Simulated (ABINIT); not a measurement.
Entries from a set of simulations; values are calculated unless marked as measured.

```cif
data_cssnh3
_symmetry_space_group_name_H-M 'Pm-3m'
_symmetry_Int_Tables_number 221
_cell_length_a 4.5176
_cell_length_b 4.5176
_cell_length_c 4.5176
_cell_angle_alpha 90.000
_cell_angle_beta 90.000
_cell_angle_gamma 90.000
_cell_volume 92.20
loop_
_atom_site_label
_atom_site_type_symbol
_atom_site_symmetry_multiplicity
_atom_site_Wyckoff_symbol
_atom_site_fract_x
_atom_site_fract_y
_atom_site_fract_z
_atom_site_occupancy
Cs1 Cs 1 a 0.00000 0.00000 0.00000 1
Sn1 Sn 1 b 0.50000 0.50000 0.50000 1
H1 H 3 c 0.50000 0.50000 0.00000 1
_calc_subject 'CsSnH3 (Pm-3m): zone-centre phonons'
_calc_method 'DFT PBE, scalar-relativistic, plane waves, PseudoDojo norm-conserving pseudopotentials'
_calc_program 'ABINIT 10.8.3'
_calc_settings_of_one_run 'cutoff 40 Ha, 6×6×6 k-mesh, ecutsm 3 Ha, nonlocal form spherical harmonics, Gaussian occupations, smearing width 0.01 Ha, q point (0, 0, 0), tolvrs 1.00e-10'
_calc_notes 'The structure was built from a prototype and need not be the compound’s stable phase. Spin-orbit coupling is left out, which can matter for the heavy elements here. In a metal the frequencies hang on the k mesh and the smearing, most of all near Kohn anomalies.'
_calc_space_group_after_relaxation 'Pm-3m'
_calc_volume_per_atom '18.4 Å³'
_calc_highest_optical_zone_centre_mode_no_lo_to_term '595.4 cm⁻¹'
_calc_lowest_optical_zone_centre_mode '-1243 cm⁻¹'
_calc_imaginary_optical_modes_at_the_zone_centre_no_q_mesh_in_this_session 'yes'
```

Wall times in the study that this comes from, which may hold more runs than are used here (ABINIT, PBE, CsSnH3, 5 atoms), on shared hosts:

| run | k-mesh | cutoff | hardware | runs | wall time |
| --- | --- | --- | --- | --- | --- |
| single point | 4×4×4 | 40 Ha | 4 MPI ranks of Arm Neoverse V2 | 1 | 21 s |
| relax cell and atoms | 4×4×4 | 32 Ha | 4 MPI ranks of Arm Neoverse V2 | 2 | 20 to 100 s each |
| relax cell and atoms | 6×6×6 | 40 Ha | 4 MPI ranks of Arm Neoverse V2 | 1 | 1.9 min |
| single point | 6×6×6 | 40 Ha | 4 MPI ranks of Arm Neoverse V2 | 1 | 44 s |
| zone-centre linear response | 6×6×6 | 40 Ha | 4 MPI ranks of Arm Neoverse V2 | 1 | 4.6 min |
| zone-centre analysis | 6×6×6 | 40 Ha | 1 thread of Arm Neoverse V2 | 2 | 0.49 to 0.5 s each |

Each time is that of one step. Some steps read the files of earlier runs, which need not all be listed here.

[Host names and launcher messages were left out of these logs when they were recorded.]

[Logs are printed without paths, hosts, clocks, repeated set-up lines and the standing remarks that a program may print on its own settings, such as how far it seeks lower states.]

[Hosts, paths, dates, database ids (printed as entryN), source tags and the programs' standing remarks are cut or masked in the printed files.]
